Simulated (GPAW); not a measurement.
Entries from a set of simulations; values are calculated unless marked as measured.

```
! title: O K ELNES/XANES of wurtzite (ZnO)₁₋ₓ(CdO)ₓ at x = 0.875 from DFT
! method: X-ray absorption from dipole matrix elements to empty bands, plane-wave PAW LDA (and 2 further levels or steps)
! program: GPAW 26.7.0
! settings of one run: absorber element O, edge K, core hole XCH, cutoff 500 eV, 3×3×3 k-mesh, smearing width 0.1 eV, charge keyword -1 e, hole distance 5.778 Å, k mesh spectrum 4×4×4, empty bands 134, core width tabulated 0.1559 eV
! cost: 6 runs, 24 min in all on 4 MPI ranks of Arm Neoverse V1, shared host (the runs of this entry)
! notes: The holes are only 5.8 Å apart, so the shape is probably not converged with cell size; no larger cell was run here. The mesh is coarse (0.27 Å⁻¹ between points), so small maxima may be mesh ripples.
! absorber and edge: O K, atom 2 of the ground-state input (counted from 1)
! surroundings: 1 Zn at 1.99 Å and 3 Cd at 2.21 Å (distorted tetrahedral)
! highest intensity below 16 eV: 4.6 eV above the zero, height 2.84
! photon energy of the zero, with the added terms: 524.4 eV (raw 533.3 eV; LDA puts this hole about 4 eV below PBE, itself good to a few eV)
CELL_PARAMETERS angstrom
7.21750 0.00000 0.00000
0.00000 6.25054 0.00000
0.00000 0.00000 5.77837
ATOMIC_POSITIONS crystal
Cd 0.99965 0.00952 0.99914
O 0.99872 0.33301 0.15443
Zn 0.00047 0.33318 0.49913
O 0.00121 0.02974 0.61233
Cd 0.24178 0.49596 0.00018
O 0.24652 0.83226 0.11586
Cd 0.24416 0.83140 0.50165
O 0.22959 0.48708 0.61091
Cd 0.49933 0.00017 0.00168
O 0.49901 0.33706 0.11658
Cd 0.50074 0.33527 0.50318
O 0.50104 0.99492 0.61512
Cd 0.75541 0.49657 0.99996
O 0.75266 0.83284 0.11574
Cd 0.75826 0.83222 0.50128
O 0.77140 0.48762 0.61112
```

[Logs are printed without paths, hosts, clocks, repeated set-up lines and the standing remarks that a program may print on its own settings, such as how far it seeks lower states.]

[Hosts, paths, dates, database ids (printed as entryN), source tags and the programs' standing remarks are cut or masked in the printed files.]

[Lists of maxima count a maximum above −3 eV only where it reaches 4 % of the highest in the window and stands out from its surroundings by 2 % of it (1.5 % where it reaches 55 %); shoulders and weaker maxima are passed over, and of the rest the first, up to two pre-edge ones and the few strongest are named.]
